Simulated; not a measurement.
# Ab initio melt-quench of B22.5Ba6.7O60.7Si10.1 (178 atoms), part 5 of 6

Aim: cool B22.5Ba6.7O60.7Si10.1 (178 atoms) from the melt with forces from DFT, and see what structure freezes in.

Kohn-Sham DFT, PBE, PAW (set soft_2), plane waves.

The cell: 40 B, 12 Ba, 108 O and 18 Si. Only the Γ point is sampled, in a cell whose shortest periodic width is 13 Å. No spin–orbit coupling is included.

So far, density (g/cm³): step 5 (distances and neighbours late in the run) 3.35; step 8 (structure statistics late in the run) 3.35; step 10 (distances and neighbours after relaxation) 3.03.

## 11. Single point of the relaxed cell

The electronic structure is read at the final geometry, in a run of its own.

Contents of input.yaml:

```yaml
crystal:
  lattice:
    - [12.87134, -0.02447, 0.01796]
    - [-0.02447, 13.63739, -0.00191]
    - [0.01796, -0.00191, 13.44625]
  atoms:
    - { symbol: B, position: [0.86418, 0.20482, 0.73492] }
    - { symbol: B, position: [0.25999, 0.78915, 0.99698] }
    - { symbol: B, position: [0.75541, 0.88209, 0.12995] }
    - { symbol: B, position: [0.20707, 0.04804, 0.04621] }
    - { symbol: B, position: [0.68676, 0.75387, 0.65808] }
    - { symbol: B, position: [0.99638, 0.06598, 0.72613] }
    - { symbol: B, position: [0.63351, 0.35539, 0.87054] }
    - { symbol: B, position: [0.38717, 0.99548, 0.78088] }
    - { symbol: B, position: [0.32261, 0.75937, 0.4791] }
    - { symbol: B, position: [0.51421, 0.38497, 0.14453] }
    - { symbol: B, position: [0.48348, 0.09066, 0.26744] }
    - { symbol: B, position: [0.82859, 0.24573, 0.49242] }
    - { symbol: B, position: [0.98521, 0.59816, 0.94466] }
    - { symbol: B, position: [0.16582, 0.08272, 0.41318] }
    - { symbol: B, position: [0.01892, 0.05517, 0.54405] }
    - { symbol: B, position: [0.1748, 0.21364, 0.28357] }
    - { symbol: B, position: [0.75352, 0.46517, 0.30167] }
    - { symbol: B, position: [0.09314, 0.33574, 0.39904] }
    - { symbol: B, position: [0.4659, 0.89162, 0.5085] }
    - { symbol: B, position: [0.99655, 0.36247, 0.73908] }
    - { symbol: B, position: [0.03872, 0.83058, 0.5371] }
    - { symbol: B, position: [0.66754, 0.13769, 0.1705] }
    - { symbol: B, position: [0.20277, 0.49855, 0.22349] }
    - { symbol: B, position: [0.99513, 0.28471, 0.25742] }
    - { symbol: B, position: [0.66626, 0.29831, 0.06121] }
    - { symbol: B, position: [0.85038, 0.86564, 0.35592] }
    - { symbol: B, position: [0.06884, 0.8986, 0.71682] }
    - { symbol: B, position: [0.45098, 0.38333, 0.41637] }
    - { symbol: B, position: [0.86041, 0.53837, 0.44431] }
    - { symbol: B, position: [0.83781, 0.35273, 0.16237] }
    - { symbol: B, position: [0.67772, 0.29174, 0.69997] }
    - { symbol: B, position: [0.35549, 0.02288, 0.14804] }
    [... 140 atom lines left out ...]
    - { symbol: Si, position: [0.18541, 0.63364, 0.86333] }
    - { symbol: Si, position: [0.68332, 0.86425, 0.48058] }
    - { symbol: Si, position: [0.20148, 0.8803, 0.17133] }
    - { symbol: Si, position: [0.82867, 0.03207, 0.46168] }
    - { symbol: Si, position: [0.02952, 0.47455, 0.09896] }
    - { symbol: Si, position: [0.74345, 0.86876, 0.82619] }
kpoints:
  mp_grid: { grid: [1, 1, 1] }
hamiltonian:
  xc: pbe
scf:
  occupations: { method: fermi_dirac, width: 0.05 }
output:
  forces: true
  stress: true
  populations: true
  dos:
    method: { smearing: { sigma: 0.1 } }
    de: 0.1
    projected: { site_lists: { B: [B], Ba: [Ba], O: [O], Si: [Si] } }
  eigenvalues: true
  write_density: true
  write_potential: true
  volumetric_format: npy
```

On the command line:

```sh
$ dft run input.yaml --threads 32 --pin off --max-ram 92160MiB --backend cuda --events-out ev --progress --plain --runs-dir out --max-vram 78GiB
```

Numbers of over 12 decimals in the logs are rounded to 6 here.

The program printed:

```text
[...]
GPU FFT provider: cuFFT
GPU libraries: cuBLAS 13.8.1, cuFFT 12.4.0, cuSOLVER 12.3.2
[...]
Crystal: 178 atoms, lattice volume = 2360.228 Å³
Basis set: ecut = 420 eV, 46139 PW (Γ), exchange–correlation on 180×192×180 points (8 copies of the dense FFT grid, shifted against one another)
Bands: 658, of which v1, the nominal top of the filled ones, is band 480 counted from 1 (479 counted from 0)
Symmetry: 1 space group operations
[...]
k-points: 1
[...]
GPU buffer pool allocated for 777600 grid points (all kernels)
[...]
SCF iter   1: F=—  HF=-150547.474710 eV  |F-HF|=—  |Δ(HF+E_count)|=         —  Δρ=2.86e-3  dr2=1.87e-1  ethr=1.77e-3  ⟨swp⟩=7.0  Hψ=3228  notcnv=0  defer=129
[...]
SCF iter  10: F=-150547.507164 eV  HF=-150547.507164 eV  |F-HF|=6.62e-8  |Δ(HF+E_count)|=   1.14e-8  Δρ=1.97e-6  dr2=8.21e-8  ethr=1.04e-11  ⟨swp⟩=26.0  Hψ=7206  notcnv=0
SCF 1 converged in 10 iterations: F = -150547.507164 eV  dr2 = 8.21e-8
[...]
WARN: The input density's exchange-correlation potential varies sharply where the density is thin. Do not read a vacuum level from v_tot or v_xc, or from such a field of the output density. On a cell that repeats whose density bears no net charge and no dipole along the vacuum's axis use v_es (v_loc + v_h of the components); [...]
SCF converged after 10 iterations
Free energy (F): -150547.507164 eV
[...]
Internal energy: -150547.507164 eV  (E = F + TS)
E sigma→0 (E₀):  -150547.507164 eV
Fermi energy:    6.236971 eV
[...]
--- Forces (eV/Å), atoms counted from 1 ---
[... 178 lines of forces left out ...]
  max |Σ_I F_I| component: 8.83e-5 eV/Å
--- Stress (GPa, compression-positive) ---
       -0.026004      -0.013051       0.009645
       -0.013042       0.033460      -0.011545
        0.009637      -0.011546       0.023178
  P = ⅓ Tr σ = 0.0102 GPa (0.102 kbar)
--- Band table (eV) ---
[... left out ...]
--- Löwdin populations: 178 sites ---
  site symbol       q [e]
[... 178 lines, one an atom, left out ...]
  spilling = 0.011379 (of n_electrons = 960.000000)
```

Wall time 3.1 s (1 × NVIDIA GB200 with 32 threads of Arm Neoverse V2, shared host); peak memory 1.3 GiB; 11 s of CPU time.

That memory is the host's; the program planned up to 6.7 GiB on the GPU.

The program notes that the exchange-correlation potential is rough where the density is thin.

Read from the output:

```
free energy                                      : -150547.5072 eV
free energy per atom                             : -845.7725 eV/atom
SCF cycles                                       : 10
pressure                                         : 0.01021 GPa
r.m.s. force component                           : 0.0076 eV/Å
longest force                                    : 0.03467 eV/Å
Fermi energy                                     : 6.237 eV
gap (highest filled to lowest empty level) : 3.811 eV
spilling of the projection                       : 0.01138
```

Löwdin charges by element and coordination (they lack the spilled electrons, 0.061 e an atom on average):

```
element  coordination  atoms  mean charge (e)  spread   least    most
      B           all     40            0.602   0.044   0.519   0.670
      B             2      1            0.556       0   0.556   0.556
      B             3     30            0.609  0.0475   0.519   0.670
      B             4      9            0.585  0.0193   0.549   0.612
     Ba           all     12             1.86   0.014    1.84    1.89
     Ba             6      4             1.86  0.0081    1.85    1.87
     Ba             7      6             1.86  0.0129    1.84    1.88
     Ba             8      1             1.89       0    1.89    1.89
     Ba             9      1             1.84       0    1.84    1.84
      O           all    108           -0.614   0.149   -1.03  -0.311
      O             2     48           -0.572   0.140   -1.01  -0.362
      O             3     52           -0.631   0.134   -1.01  -0.311
      O             4      7           -0.785   0.182   -1.03  -0.517
      O             5      1           -0.583       0  -0.583  -0.583
     Si           all     18             1.71  0.0507    1.57    1.78
     Si             4     16             1.72  0.0534    1.57    1.78
     Si             5      2             1.70  0.0052    1.69    1.70
```

Density of states as counts of states in windows of 1 eV (from the Fermi level), total and some projections:

```
from (eV)  to (eV)  total    O p   B p  Ba p
      -18      -15    0.0    0.0   0.0   0.0
      -15      -14    4.4    0.1   0.0   4.3
      -14      -13   48.1    2.3   0.3  44.8
      -13      -12   28.5    7.2   0.6  18.0
      -12      -11   29.8   20.2   1.8   0.4
      -11      -10   36.8   25.6   3.5   0.3
      -10       -9   47.9   33.6   7.3   0.3
       -9       -8   52.6   37.6   8.5   0.3
       -8       -7   52.1   37.9   7.9   0.3
       -7       -6   73.1   57.3   6.8   0.5
       -6       -5  102.7   89.5   4.9   0.6
       -5       -4  118.1  109.3   2.5   0.6
       -4       -3  101.3   95.8   1.2   0.5
       -3       -2   22.9   21.7   0.3   0.1
       -2       -1    1.8    1.7   0.0   0.0
       -1        1    0.0    0.0   0.0   0.0
        1        2    1.8    0.0   0.0   0.0
        2        3   19.9    1.6   4.0   0.0
        3        4   71.0    7.1  19.0   0.1
        4        5   74.8    7.1  15.8   0.1
```

Between -26 and -18 eV lie 216 more states.

Not all projections were asked for or kept, so they needn't add up to the total.

The levels nearest the highest filled one (over half full), pooled over k-points and spins:

```
level less the highest filled one (eV)  occupation
                                -0.882           2
                                -0.844           2
                                -0.794           2
                                -0.689           2
                                -0.628           2
                                     0           2
                                  3.81           0
                                  4.44           0
                                  4.53           0
                                  4.54           0
                                  4.57           0
                                  4.63           0
```

Mean Löwdin charges: B +0.60, Ba +1.86, O -0.61, Si +1.71 e (they miss 1.1 % of the electrons, so they add up to more than the cell's charge).

Local excerpt of 11 atoms (numbers count through the whole input) about Ba41, which has 9 bonded neighbours where the commonest count for Ba is 7; x, y, z are measured from there.

```
atom      x      y      z  distance (Å)  bonds  Löwdin charge (e)
Ba41   0.00   0.00   0.00          0.00      9               1.84
 O90   1.49   2.28   0.33          2.74      3              -0.49
O158  -2.69   0.38  -0.47          2.76      3              -0.65
 O80  -1.04  -1.35   2.25          2.82      3              -0.63
 O70   0.06   0.05  -2.87          2.87      4              -1.02
O147   2.41  -0.97  -1.26          2.88      3              -0.63
O138  -1.50  -2.12  -1.43          2.97      3              -0.69
O109   1.75  -2.36   0.66          3.01      3              -0.81
 O56  -0.75   2.93   0.08          3.03      3              -0.47
 B24   0.43   3.05   0.78          3.18      3               0.58
 O71   2.74   0.67   1.57          3.23      3              -0.48
```

The column of bonds counts only the pairs O-B within 1.83 Å, O-Si within 2.16 Å, O-Ba within 3.29 Å; other neighbours, such as metal atoms beside each other in a compound, aren't counted, and periodic images can show an atom twice.

## 12. Functional HSE06

HSE06 mixes in a quarter of exact exchange at short range, which counters self-interaction, at a higher cost.

This step: Kohn-Sham DFT, HSE06, PAW (set soft_2), plane waves.

input.yaml, the sections that differ from step 11:

```yaml
hamiltonian:
  xc: hse06
output:
  forces: true
  stress: true
  populations: true
  dos:
    method: { smearing: { sigma: 0.08 } }
    de: 0.1
    projected: { site_lists: { B: [B], Ba: [Ba], O: [O], Si: [Si] } }
  eigenvalues: true
# crystal, kpoints, scf: as in step 11
```

The program printed:

```text
[...]
Warning: output.stress: scf.exx.energy_threshold = 1e-6 eV is looser than the 1.6e-7 eV advised for a stress under a hybrid functional (1e-8 eV for each atom of the cell: 178, of which 16 are counted). Every SCF of the exchange loop can meet its threshold on dr2 while the loop round them stops early: [...]
[...]
Crystal: 178 atoms, lattice volume = 2360.228 Å³
Basis set: ecut = 420 eV, 46139 PW (Γ), exchange–correlation on 180×192×180 points (8 copies of the dense FFT grid, shifted against one another)
Bands: 658, of which v1, the nominal top of the filled ones, is band 480 counted from 1 (479 counted from 0)
Symmetry: 1 space group operations
[...]
k-points: 1
[...]
SCF iter   1: F=—  HF=-150547.420299 eV  |F-HF|=—  |Δ(HF+E_count)|=         —  Δρ=2.88e-3  dr2=1.89e-1  ethr=1.77e-3  ⟨swp⟩=15.0  Hψ=4926  notcnv=0  reapply=1
[...]
SCF iter   2: F=—  HF=-150547.542510 eV  |F-HF|=—  |Δ(HF+E_count)|=   1.22e-1  Δρ=2.07e-3  dr2=6.98e-2  ethr=1.97e-5  ⟨swp⟩=9.0  Hψ=2404  notcnv=0  defer=31
[...]
SCF iter   5: F=-150547.546701 eV  HF=-150547.546597 eV  |F-HF|=1.04e-4  |Δ(HF+E_count)|=   1.06e-3  Δρ=1.16e-4  dr2=1.83e-4  ethr=1.86e-8  ⟨swp⟩=5.0  Hψ=2638  notcnv=0  defer=8
SCF 1 stopped early in 5 iterations: F = -150547.546701 eV  dr2 = 1.83e-4
[...]
Exchange kernel: α = 0.2500, screened, ω = 0.2079 Å⁻¹, Wigner–Seitz truncation, v(0) = 1006.8039 eV·Å³, q-mesh 1×1×1, nearest image of the exchange supercell L = 12.87 Å, pair-density grid 64×72×72, without the augmentation charges, whose exchange is taken in its separable form (sized by the pseudopotential files, [...]
Frozen-core exchange: fock
SCF iter   1: F=—  HF=-150606.025198 eV  |F-HF|=—  |Δ(HF+E_count)|=         —  Δρ=7.49e-3  dr2=1.24e0  ethr=1.91e-7  ⟨swp⟩=20.0  Hψ=5539  notcnv=13  reapply=1
[...]
SCF iter   2: F=—  HF=-150605.632286 eV  |F-HF|=—  |Δ(HF+E_count)|=   3.93e-1  Δρ=4.44e-3  dr2=1.96e-1  ethr=1.91e-7  ⟨swp⟩=8.0  Hψ=3007  notcnv=0  defer=2
[...]
SCF iter   7: F=-150605.909092 eV  HF=-150605.909102 eV  |F-HF|=9.95e-6  |Δ(HF+E_count)|=   2.69e-4  Δρ=3.36e-5  dr2=2.30e-5  ethr=9.46e-8  ⟨swp⟩=6.0  Hψ=1295  notcnv=0  defer=2
SCF 2 stopped early in 7 iterations: F = -150605.909092 eV  dr2 = 2.30e-5
  Residual-converged pass: ⟨swp⟩=5.0  Hψ=2103  notcnv=0  max |occ|·‖R‖ = 5.9e-6 eV (tolerance 6.7e-6 eV)  dr2=2.01e-5  dr2_onsite=1.06e-6  max |Δocc| = 0.0e0
[...]
hybrid outer 1: dexx = +3.738e-1 eV, tail = 4.84e-4 eV
[...]
Frozen-core exchange: fock
SCF iter   1: F=—  HF=-150605.903378 eV  |F-HF|=—  |Δ(HF+E_count)|=         —  Δρ=3.00e-5  dr2=1.32e-5  ethr=2.52e-7  ⟨swp⟩=20.0  Hψ=3062  notcnv=9  reapply=1
[...]
SCF iter   2: F=—  HF=-150605.903384 eV  |F-HF|=—  |Δ(HF+E_count)|=   6.12e-6  Δρ=1.40e-5  dr2=2.35e-6  ethr=1.07e-9  ⟨swp⟩=6.0  Hψ=2006  notcnv=0  defer=2
[...]
SCF iter   6: F=-150605.903389 eV  HF=-150605.903389 eV  |F-HF|=1.48e-9  |Δ(HF+E_count)|=   8.59e-9  Δρ=3.17e-7  dr2=1.96e-9  ethr=4.35e-12 (applied; sched 3.19e-12)  ⟨swp⟩=6.0  Hψ=1404  notcnv=0  defer=36
SCF 3 converged in 6 iterations: F = -150605.903389 eV  dr2 = 1.96e-9
[...]
hybrid outer 2: dexx = +5.716e-6 eV, tail = 6.31e-8 eV, Δε = 1.25e-3 eV (about 1.62e-5 eV left of the loop's levels), ΔF = 7.28e-3 eV/Å (tail 4.63e-4)
hybrid SCF converged: 2 outer / 13 inner (+5 warm-up), last move |dexx| = 5.72e-6 eV, tail = 6.31e-8 eV
Stability not checked: this state was not tested for a lower state beside it, because the functional holds exact exchange (a hybrid, or Hartree-Fock), whose exchange loop this test does not read (fock_operator; see scf.lower_state_search)
Free energy (F): -150605.903389 eV
Frozen-core exchange: fock
[...]
Internal energy: -150605.903389 eV  (E = F + TS)
E sigma→0 (E₀):  -150605.903389 eV
Fermi energy:    5.823567 eV
[...]
Σ components = -150605.903389   (vs F -150605.903389, Δ=-2.91e-11)
--- Forces (eV/Å), atoms counted from 1 ---
[... 178 lines of forces left out ...]
  max |Σ_I F_I| component: 2.48e-4 eV/Å
--- Stress (GPa, compression-positive) ---
       -4.444849      -0.136375      -0.042271
       -0.136367      -4.133130      -0.026678
       -0.042278      -0.026678      -3.995169
  P = ⅓ Tr σ = -4.1910 GPa (-41.910 kbar)
--- Band table (eV) ---
[... left out ...]
--- Löwdin populations: 178 sites ---
  site symbol       q [e]
[... 178 lines, one an atom, left out ...]
  spilling = 0.011235 (of n_electrons = 960.000000)
```

It took 35 s on 1 × NVIDIA GB200 with 32 threads; peak memory 11 GiB; 7.7 min of CPU time.

That memory is the host's.

The program notes that the exchange threshold is loose for the stress.

Geometry and reference: those of the single point of the relaxed cell.

Forces differ from those of the single point of the relaxed cell by 210 meV/Å r.m.s.; the pressure by -4.2 GPa and the gap by +1.6 eV.

Numbers from this run:

- free energy: -150605.9034 eV
- free energy per atom: -846.1006 eV/atom
- SCF cycles: 18
- pressure: -4.191 GPa
- r.m.s. force component: 0.2106 eV/Å
- longest force: 0.8353 eV/Å
- Fermi energy: 5.824 eV
- gap (highest filled to lowest empty level): 5.408 eV
- spilling of the projection: 0.01124

Length of the force by element and coordination:

```
element  coordination  atoms  mean length of the force (eV/Å)  spread   least    most
      B           all     40                           0.0778  0.0542  0.0126   0.285
      B             2      1                           0.0954       0  0.0954  0.0954
      B             3     30                           0.0852  0.0596  0.0126   0.285
      B             4      9                            0.051  0.0169   0.023  0.0914
     Ba           all     12                           0.0459  0.0146  0.0175  0.0674
     Ba             6      4                           0.0361  0.0087  0.0265  0.0478
     Ba             7      6                           0.0576   0.006  0.0516  0.0674
     Ba             8      1                           0.0424       0  0.0424  0.0424
     Ba             9      1                           0.0175       0  0.0175  0.0175
      O           all    108                            0.445   0.129   0.153   0.835
      O             2     48                            0.446   0.132   0.178   0.835
      O             3     52                            0.432   0.119   0.153   0.752
      O             4      7                            0.550   0.133   0.291   0.674
      O             5      1                            0.338       0   0.338   0.338
     Si           all     18                           0.0657  0.0345    0.01   0.145
     Si             4     16                           0.0646  0.0355    0.01   0.145
     Si             5      2                            0.075  0.0222  0.0528  0.0972
```

(Continued in part 6 of 6.)

[Logs are printed without paths, hosts, clocks, repeated set-up lines and the standing remarks that a program may print on its own settings, such as how far it seeks lower states.]

[Hosts, paths, dates, database ids (printed as entryN), source tags and the programs' standing remarks are cut or masked in the printed files.]
